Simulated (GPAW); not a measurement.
Entries from a set of simulations; values are calculated unless marked as measured.

## H-GeGe-H chair monolayer: simulated STM images

The cell holds 4 atoms: 2 H and 2 Ge. Cell: a = 4.075 Å, b = 4.075 Å, c = 17.862 Å, α = 90.0°, β = 90.0°, γ = 120.0°. Vacuum lies along c.

```yaml
method: GPAW, PAW setups; slab in vacuum (and 1 further level or step)
program: GPAW 26.7.0
settings_of_one_run: mode pw, cutoff 500 eV, PBE, k mesh (9, 9), fermi-dirac smearing, smearing width 0.05 eV, nbands 200, dipole on, probe 4.8 Å, height 3 Å, vac 7 Å, STM (-1.5, 2) V
cost: 2 runs, 3.9 min in all on 1 thread of Arm Neoverse V2, shared host (the runs of this entry)
notes: The images are of Tersoff-Hamann type: an s-wave tip, no tip-sample forces, heights closer than in a microscope. The layer’s cell and atoms come from the relaxation; spin-orbit coupling and temperature are left out.
work_function_both_faces_fermi_level_placed_in_the_gap_by_the_smearing: 4.44 eV
ionisation_energy_from_the_upper_face_highest_filled_level_on_the_mesh: 4.97 eV
electron_affinity_from_the_upper_face_lowest_empty_kohn_sham_level_on_the_mesh: 3.94 eV
dipole_along_the_normal: 0.0012 e Å, near the numerical noise
corrugation_at_minus_1p5_v: 0.256 Å
corrugation_at_2_v: 0.180 Å
```

The corrugation at constant current is largest at -1.5 V, where the tip height varies by 0.26 Å over the cell. Negative sample bias images filled states, positive bias empty ones. The levels nearest the Fermi level on the mesh lie 1.02 eV apart, so the slab is gapped there: the smearing puts the Fermi level inside the gap, and from either face the ionisation energy is the work function plus 0.53 eV. Both are Kohn-Sham levels on the mesh, and semilocal gaps are too small, so the affinity tends to come out too large and the ionisation energy too small.

[Logs are printed without paths, hosts, clocks, repeated set-up lines and the standing remarks that a program may print on its own settings, such as how far it seeks lower states.]

[Hosts, paths, dates, database ids (printed as entryN), source tags and the programs' standing remarks are cut or masked in the printed files.]
